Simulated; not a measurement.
**CrGe2As4 bilayer (AB) in a perpendicular field**

The cell holds 14 atoms: 8 As, 4 Ge and 2 Cr. Cell: a = 3.671 Å, b = 3.671 Å, c = 40.740 Å, α = 90.0°, β = 90.0°, γ = 120.0°. Regions: layer 1: CrGe2As4, 7 atoms (4 As, 2 Ge and 1 Cr); layer 2: CrGe2As4, 7 atoms (4 As, 2 Ge and 1 Cr). Vacuum lies along c.

```
method                                     : plane-wave DFT, PBE-D3(BJ), built-in PAW (and 1 further level or step)
program                                    : unnamed code
settings of one run                        : cutoff 420 eV, 12×12×1 k-mesh, Fermi-Dirac occupations, smearing width 0.02585 eV, collinear spin, 2 layers, stack CrGe2As4 bilayer (AB), PAW set soft 2, starting moments on As, Cr and Ge, summing to -9.71445e-17 μB
cost                                       : 9 runs, 21 min in all on 4 threads of AMD EPYC 9R45 (Zen 5), shared host (the runs of this entry)
notes                                      : The run is spin-polarised, with a total moment of 0.00 μB a cell (absolute 5.52). The program’s warnings: dispersion switch in reach and xc potential rough in thin density. There is no gap over 0.03 eV, with or without the field. Spin-orbit coupling is left out. The outer anions sit over the metal atoms, one of several polytypes of such layers and not the lowest for every compound.
gap without field                          : none
work function, upper face                  : 4.81 eV
step between the vacuum levels             : 0.0306 eV
equivalent conductor thickness, atoms held : 24.8 Å
```

The induced dipole equals that of a perfect conductor 24.82 Å thick, while the outer atoms lie 22.74 Å apart. The two faces differ: the vacuum level above lies 0.03 eV higher than the one below.

[Logs are printed without paths, hosts, clocks, repeated set-up lines and the standing remarks that a program may print on its own settings, such as how far it seeks lower states.]

[Hosts, paths, dates, database ids (printed as entryN), source tags and the programs' standing remarks are cut or masked in the printed files.]

[Maps of the electrostatic potential energy from the program leave out the sawtooth potential of an applied field or a dipole correction, so their vacuum need not be flat; planar profiles and work functions include it.]
